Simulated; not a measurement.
# NaFeO3 (cubic perovskite) (Pm-3m): Hubbard U and Hund's J by constrained RPA

Aim: U, U′ and J for the Fe d shell of NaFeO3 (cubic perovskite) (Pm-3m).

Main program and level: unnamed code; non-magnetic LDA, then constrained RPA, plane waves, PAW.

The structure was built from a prototype and need not be the compound's stable phase.

**1. Starting point**

The structure is cubic, space group Pm-3m (No. 221). Conventional cell: a = 3.588 Å, b = 3.588 Å, c = 3.588 Å, α = 90.00°, β = 90.00°, γ = 90.00°. Na has 12 O at 2.54 Å nearest. Fe has 6 O at 1.79 Å nearest. Nearest to O lie 2 Fe at 1.79 Å and 4 Na at 2.54 Å. Farther neighbours and most contacts between anions are not listed.

Coordinates:

```cif
data_structure
_symmetry_space_group_name_H-M 'P 1'
_symmetry_Int_Tables_number 1
_cell_length_a 3.5876
_cell_length_b 3.5876
_cell_length_c 3.5876
_cell_angle_alpha 90.000
_cell_angle_beta 90.000
_cell_angle_gamma 90.000
_cell_volume 46.18
loop_
_atom_site_label
_atom_site_type_symbol
_atom_site_fract_x
_atom_site_fract_y
_atom_site_fract_z
_atom_site_occupancy
Na1 Na 0.00000 0.00000 0.00000 1
Fe2 Fe 0.50000 0.50000 0.50000 1
O3 O 0.50000 0.50000 0.00000 1
O4 O 0.50000 0.00000 0.50000 1
O5 O 0.00000 0.50000 0.50000 1
```

The structure was relaxed with LDA. The structure type comes from a generator and need not be one that this composition takes. The structure was generated from a model, not taken from a measurement. The runs that relaxed it are not among those shown. The program's search for lower electronic states was switched off, so nothing shows that the state found is the lowest. The default PAW set here is soft_2. Its files were made with PBE.

**2. LDA bands and orbital weights**

This step: DFT, LDA, plane waves, PAW.

input.yaml reads:

```yaml
crystal:
  lattice:
    - [0.0, 0.0, -3.58761839]
    - [0.0, -3.58761839, 0.0]
    - [-3.58761839, 0.0, 0.0]
  atoms:
    - { symbol: Na, position: [0.0, 0.0, 0.0] }
    - { symbol: Fe, position: [0.5, 0.5, 0.5] }
    - { symbol: O, position: [0.5, 0.5, 0.0] }
    - { symbol: O, position: [0.5, 0.0, 0.5] }
    - { symbol: O, position: [0.0, 0.5, 0.5] }
kpoints:
  mp_grid: { grid: [6, 6, 6] }
  band_path:
    path:
      - [[0.0, 0.0, 0.0], [0.0, 0.5, 0.0], [0.5, 0.5, 0.0], [0.0, 0.0, 0.0], [0.5, 0.5, 0.5], [0.0, 0.5, 0.0]]
      - [[0.5, 0.5, 0.5], [0.5, 0.5, 0.0]]
    npoints: 10
hamiltonian:
  xc: lda
scf:
  occupations: { method: gaussian, width: 0.08 }
  n_extra_bands: 19
  max_iter: 150
  lower_state_search: "off"
output:
  eigenvalues: true
  forces: true
  stress: true
  fatbands: true
  write_density: true
  write_potential: true
  elf: true
  volumetric_format: npy
```

Run with:

```bash
$ dft run input.yaml --threads 4 --pin off --max-ram 9216MiB --backend cpu --events-out ev --progress --plain --runs-dir out
```

Numbers of over 12 decimals in the logs are rounded to 6 here.

Output:

```text
scf.n_extra_bands = 19 over 22 filled bands (N_el = 43.0): the run solves 41 bands
Engine: dft, aarch64-unknown-linux-gnu
Pseudopotentials: kind: paw
Pseudopotential: Na, paw, valence charge 9, recommended cutoff 420 eV (normal), Na.paw
Pseudopotential: Fe, paw, valence charge 16, recommended cutoff 420 eV (normal), Fe.paw
Pseudopotential: O, paw, valence charge 6, recommended cutoff 420 eV (normal), O.paw
Functional definition: SPW92
  exchange = slater_x
  correlation = pw_c
Crystal: 5 atoms, lattice volume = 46.176 Å³
Basis set: ecut = 420 eV, 895 PW (Γ)
Bands: 41, of which v1, the nominal top of the filled ones, is band 22 counted from 1 (21 counted from 0)
Symmetry: 48 space group operations
Space group: Pm-3m (ITA 221), of the structure as read, at distance tolerance 3.6e-5 Å
k-points: 20 of 216
Non-local potential: Na, projectors of the file, l = 0: 3, l = 1: 2, l = 2: 1
Non-local potential: Fe, projectors of the file, l = 0: 3, l = 1: 2, l = 2: 3, l = 3: 1
Non-local potential: O, projectors of the file, l = 0: 2, l = 1: 2, l = 2: 1
PAW form: soft (Blöchl's): semilocal exchange-correlation on the pseudo side does not see the compensation charge
PAW frozen core: Na, regenerated for the run's functional, and the local potential with it (the file was generated under x = pbe(κ = 0.804, μ = 0.219515), c = pbe(β = 0.066725))
PAW frozen core: Fe, regenerated for the run's functional, and the local potential with it (the file was generated under x = pbe(κ = 0.804, μ = 0.219515), c = pbe(β = 0.066725))
PAW frozen core: O, regenerated for the run's functional, and the local potential with it (the file was generated under x = pbe(κ = 0.804, μ = 0.219515), c = pbe(β = 0.066725))
PAW one-centre angular grid: Na, 110 points (default); XC on 64 Gauss nodes
PAW one-centre angular grid: Fe, 590 points (default); XC on 64 Gauss nodes
PAW one-centre angular grid: O, 110 points (default); XC on 64 Gauss nodes
Initial density: superposition of atomic densities (neutral atoms: chi_scale 0, normalization atom), corrected by the library's trained network
Initial wavefunctions: pseudopotential atomic-orbital guess
Functional: x = slater, c = lda
SCF iter   1: F=—  HF=-7550.436727 eV  |F-HF|=—  |Δ(HF+E_count)|=         —  Δρ=1.85e-2  dr2=1.11e-1  ethr=1.77e-3  ⟨swp⟩=5.2  Hψ=3386  notcnv=0  defer=134
preconditioner: auto → LDOS  [metal: Δε(μ)=0.023 eV  Ē_g=24.879 eV  σ=0.080 eV  W_gap=0.16  n_scr=18 (ndim 8)  ℏωp=31.4 eV  f_vac=0.019  D(μ)=11.26/eV (n_scr^D=250)  β→1.0]
SCF iter   2: F=—  HF=-7550.407075 eV  |F-HF|=—  |Δ(HF+E_count)|=   2.97e-2  Δρ=7.29e-3  dr2=1.86e-2  ethr=2.58e-4  ⟨swp⟩=2.0  Hψ=1481  notcnv=0  defer=235
SCF iter   3: F=—  HF=-7550.402682 eV  |F-HF|=—  |Δ(HF+E_count)|=   4.39e-3  Δρ=8.45e-3  dr2=3.03e-2  ethr=4.32e-5  ⟨swp⟩=2.0  Hψ=1143  notcnv=0  defer=235
SCF iter   4: F=—  HF=-7550.400003 eV  |F-HF|=—  |Δ(HF+E_count)|=   2.68e-3  Δρ=5.67e-3  dr2=1.48e-2  ethr=4.32e-5  ⟨swp⟩=1.0  Hψ=584  notcnv=0  defer=235
SCF iter   5: F=—  HF=-7550.398788 eV  |F-HF|=—  |Δ(HF+E_count)|=   1.22e-3  Δρ=3.34e-3  dr2=4.57e-3  ethr=3.44e-5  ⟨swp⟩=1.0  Hψ=584  notcnv=0  defer=235
SCF iter   6: F=—  HF=-7550.398505 eV  |F-HF|=—  |Δ(HF+E_count)|=   2.82e-4  Δρ=2.07e-3  dr2=1.71e-3  ethr=1.06e-5  ⟨swp⟩=1.0  Hψ=584  notcnv=0  defer=235
SCF iter   7: F=—  HF=-7550.398391 eV  |F-HF|=—  |Δ(HF+E_count)|=   1.14e-4  Δρ=8.13e-4  dr2=2.50e-4  ethr=3.97e-6  ⟨swp⟩=1.0  Hψ=584  notcnv=0  defer=235
SCF iter   8: F=—  HF=-7550.398379 eV  |F-HF|=—  |Δ(HF+E_count)|=   1.26e-5  Δρ=1.25e-4  dr2=6.39e-6  ethr=5.82e-7  ⟨swp⟩=1.0  Hψ=584  notcnv=0  defer=235
SCF iter   9: F=—  HF=-7550.398375 eV  |F-HF|=—  |Δ(HF+E_count)|=   3.85e-6  Δρ=4.15e-5  dr2=7.10e-7  ethr=1.49e-8  ⟨swp⟩=1.4  Hψ=614  notcnv=0  defer=235
SCF iter  10: F=-7550.398375 eV  HF=-7550.398375 eV  |F-HF|=2.86e-8  |Δ(HF+E_count)|=   3.41e-8  Δρ=8.85e-6  dr2=2.96e-8  ethr=2.33e-10  ⟨swp⟩=11.8  Hψ=5457  notcnv=0
SCF 1 converged in 10 iterations: F = -7550.398375 eV  dr2 = 2.96e-8
  greatest PAW one-centre occupation: 1.001 electrons in one spin orbital (limit 2), on the Fe atom at site 1 (counted from 0), in its partial waves of l = 0
NSCF: frozen V_eff on 62 k-points
SCF converged after 10 iterations
Free energy (F): -7550.398375 eV
Harris-Foulkes:  -7550.398375 eV  (|F-HF|=2.86e-8)
Internal energy: -7550.362001 eV  (E = F + TS)
E sigma→0 (E₀):  -7550.380188 eV
Entropy (-TS):   -0.036373 eV (-7.275 meV/atom)
Fermi energy:    8.770996 eV
--- Per-component energies (eV) ---
  E_band       = -532.977701
  E_kinetic    = 994.414062
  E_local      = -4767.906642  (includes V_loc(G=0)·N_el)
  E_nonlocal   = 479.135827
  E_hartree    = 1837.697888
  E_xc         = -373.539358
  E_vxc        = -481.912949  (∫ρ·V_xc dr)
  E_paw        = -1981.487943  (= ΣΔE_a)
  E_vpaw       = -432.102643  (= ΣTr[D̂ρ^β])
  E_aug_tail   = 0.007824  (compensation charges beyond the density's cutoff)
  E_ewald      = -3739.516849
  E_core_change = 0.833190  (= ΣΔE_core)
  E_smearing   = -0.036373  (= −TS)
  E_closure    = -0.000000  (closes the sum)
  Σ components = -7550.398375   (vs F -7550.398375, Δ=0.00e0)
--- Forces (eV/Å), atoms counted from 1 ---
  atom   1  Na     0.00000000    -0.00000000    -0.00000000
  atom   2  Fe    -0.00000000     0.00000000    -0.00000000
  atom   3  O     -0.00000000    -0.00000000     0.00000000
  atom   4  O     -0.00000000     0.00000000     0.00000000
  atom   5  O     -0.00000000    -0.00000000     0.00000000
  max |Σ_I F_I| component: 9.60e-29 eV/Å
--- Stress (GPa, compression-positive) ---
        0.025504      -0.000000       0.000000
       -0.000000       0.025504       0.000000
        0.000000       0.000000       0.025504
  P = ⅓ Tr σ = 0.0255 GPa (0.255 kbar)
--- Band table (eV; the first three rows and the last of 20) ---
  k-point 0: bands = [... 18 lower, 7.1847, 7.1847, 7.6464, 7.6464, 7.6464, 8.3065, 8.3065, 15.1485, ... 15 higher]
  k-point 1: bands = [... 18 lower, 7.0344, 7.4401, 7.4401, 8.1038, 8.1038, 8.3097, 9.6415, 15.7153, ... 15 higher]
  k-point 2: bands = [... 18 lower, 6.7522, 7.4721, 7.4721, 8.3144, 8.8572, 8.8572, 10.8936, 17.0645, ... 15 higher]
  k-point 19: bands = [... 18 lower, 8.6023, 8.6023, 9.0666, 9.0666, 9.0666, 13.5940, 13.5940, 17.4456, ... 15 higher]
```

Elapsed: 2 s, on 4 threads of Arm Neoverse V2, shared host; peak memory 0.35 GiB; 7 s of CPU time.

This step gave:

```
pressure : 0.02550 GPa
```

Electronic bands along the path, in eV, zero at the Fermi level:

| point | band 18 | band 19 | band 20 | band 21 | band 22 | band 23 | band 24 | band 25 |
| --- | --- | --- | --- | --- | --- | --- | --- | --- |
| Γ | -1.59 | -1.59 | -1.59 | -1.12 | -1.12 | -1.12 | -0.46 | -0.46 |
| halfway | -2.32 | -1.88 | -1.31 | -1.31 | -0.46 | -0.26 | -0.26 | 1.57 |
| X | -2.31 | -2.15 | -1.29 | -1.29 | -0.45 | 0.39 | 0.39 | 2.58 |
| halfway | -2.81 | -2.27 | -1.06 | -0.26 | 0.24 | 0.39 | 0.68 | 3.69 |
| M | -2.66 | -2.66 | -0.20 | 0.20 | 0.39 | 0.39 | 0.94 | 4.82 |
| halfway | -2.37 | -2.34 | -1.11 | -0.34 | -0.26 | -0.26 | 0.55 | 2.69 |
| Γ | -1.59 | -1.59 | -1.59 | -1.12 | -1.12 | -1.12 | -0.46 | -0.46 |
| halfway | -1.40 | -1.40 | -0.92 | -0.49 | -0.24 | -0.24 | 2.66 | 2.66 |
| R | -0.17 | -0.17 | -0.17 | 0.30 | 0.30 | 0.30 | 4.82 | 4.82 |
| halfway | -1.40 | -1.24 | -0.87 | -0.31 | 0.24 | 0.29 | 2.61 | 3.94 |
| X | -2.31 | -2.15 | -1.29 | -1.29 | -0.45 | 0.39 | 0.39 | 2.58 |
| jump to R | -0.17 | -0.17 | -0.17 | 0.30 | 0.30 | 0.30 | 4.82 | 4.82 |
| halfway | -1.12 | -1.12 | -0.18 | 0.25 | 0.29 | 0.29 | 3.17 | 4.82 |
| M | -2.66 | -2.66 | -0.20 | 0.20 | 0.39 | 0.39 | 0.94 | 4.82 |

Of the projections kept (Fe 3d, O 2p), the largest for each band there; the rest of the weight can lie on other orbitals:

| point | band 18 | band 19 | band 20 | band 21 | band 22 | band 23 | band 24 | band 25 |
| --- | --- | --- | --- | --- | --- | --- | --- | --- |
| Γ | O 2p 1.00 | O 2p 1.00 | O 2p 1.00 | O 2p 0.99 | O 2p 0.99 | O 2p 0.99 | Fe 3d 0.82 | Fe 3d 0.82 |
| X | Fe 3d 1.00 | O 2p 0.99 | O 2p 0.99 | O 2p 0.99 | Fe 3d 0.83 | O 2p 0.54 | O 2p 0.54 | Fe 3d 0.49 |
| M | O 2p 0.97 | O 2p 0.97 | O 2p 1.00 | Fe 3d 0.62 | O 2p 0.54 | O 2p 0.54 | Fe 3d 0.63 | O 2p 0.61 |
| Γ | O 2p 1.00 | O 2p 1.00 | O 2p 1.00 | O 2p 0.99 | O 2p 0.99 | O 2p 0.99 | Fe 3d 0.82 | Fe 3d 0.82 |
| R | O 2p 1.00 | O 2p 1.00 | O 2p 1.00 | Fe 3d 0.60 | Fe 3d 0.60 | Fe 3d 0.60 | O 2p 0.61 | O 2p 0.61 |
| X | Fe 3d 1.00 | O 2p 0.99 | O 2p 0.99 | O 2p 0.99 | Fe 3d 0.83 | O 2p 0.54 | O 2p 0.54 | Fe 3d 0.49 |

ELF in the ac plane at fractional y = 0.500, with atoms of Fe and O within 0.2 Å of it. It is the smooth field of the valence electrons, not physical close to the nuclei.

Values, 14 rows by 14 columns, each cell a mean:
```
0.03 0.04 0.11 0.44 0.75 0.80 0.65 0.51 0.69 0.81 0.70 0.34 0.09 0.03
0.12 0.08 0.07 0.24 0.57 0.74 0.76 0.73 0.76 0.72 0.49 0.17 0.07 0.09
0.43 0.31 0.15 0.12 0.28 0.44 0.53 0.55 0.51 0.42 0.23 0.11 0.17 0.34
0.76 0.67 0.44 0.18 0.13 0.16 0.20 0.21 0.19 0.16 0.13 0.23 0.49 0.70
0.81 0.80 0.69 0.32 0.15 0.28 0.41 0.45 0.39 0.25 0.16 0.42 0.72 0.81
0.60 0.71 0.76 0.41 0.20 0.44 0.67 0.74 0.64 0.39 0.19 0.51 0.76 0.69
0.31 0.56 0.75 0.44 0.22 0.51 0.78 0.86 0.74 0.45 0.21 0.55 0.73 0.51
0.54 0.68 0.76 0.42 0.21 0.47 0.71 0.78 0.67 0.41 0.20 0.53 0.76 0.65
0.80 0.80 0.71 0.34 0.17 0.32 0.47 0.51 0.44 0.28 0.16 0.44 0.74 0.80
0.80 0.73 0.51 0.21 0.12 0.17 0.21 0.22 0.20 0.15 0.13 0.28 0.57 0.75
0.53 0.40 0.20 0.12 0.21 0.34 0.42 0.44 0.41 0.32 0.18 0.12 0.24 0.44
0.15 0.10 0.07 0.20 0.51 0.71 0.76 0.75 0.76 0.69 0.44 0.15 0.07 0.11
0.03 0.04 0.10 0.40 0.73 0.80 0.68 0.56 0.71 0.80 0.67 0.31 0.08 0.04
0.01 0.03 0.15 0.53 0.80 0.80 0.54 0.31 0.60 0.81 0.76 0.43 0.12 0.03
```
Columns run along a (3.6 Å), rows up along c (3.6 Å). Atoms in or near the plane, at fractional coordinates: Fe at (0.50, 0.50), O at (0.50, 0.00), O at (0.00, 0.50).

Valence density in the ac plane at fractional y = 0.500, with atoms of Fe and O within 0.2 Å of it. It is the smooth field of the valence electrons, not physical close to the nuclei.

Ten steps, logarithmic in the rise over the least value, from '_' (0 e/Å³) to '@' (32 e/Å³), each cell a mean:
```
______..::==****++==::______
________::--==++==--..______
..______..::------::..______
::::......::------::......::
====--::::==****++==::::--==
**++==::--**%%%%##++----==++
****==--==##@@@@%%**----++**
**++==----**%%@@%%**----==**
++==--::::==**##**==::::--==
--::::....::--==--::....::::
....____..::----::::..____..
________::--======--..______
______..::==++**++==::______
______..--++******==::..____
```
Columns run along a (3.6 Å), rows up along c (3.6 Å). Atoms in or near the plane, at fractional coordinates: Fe at (0.50, 0.50), O at (0.50, 0.00), O at (0.00, 0.50).

(Part 1 of 2 ends here.)

[Paths, hosts, dates, memory and timing lines, banners, echoed tables and standing remarks are left out of the program output.]

[Logs are printed without paths, hosts, clocks, repeated set-up lines and the standing remarks that a program may print on its own settings, such as how far it seeks lower states.]

[Runs of the session that timed out or met a known fault of the program may be left out.]

[Hosts, paths, dates, database ids (printed as entryN), source tags and the programs' standing remarks are cut or masked in the printed files.]
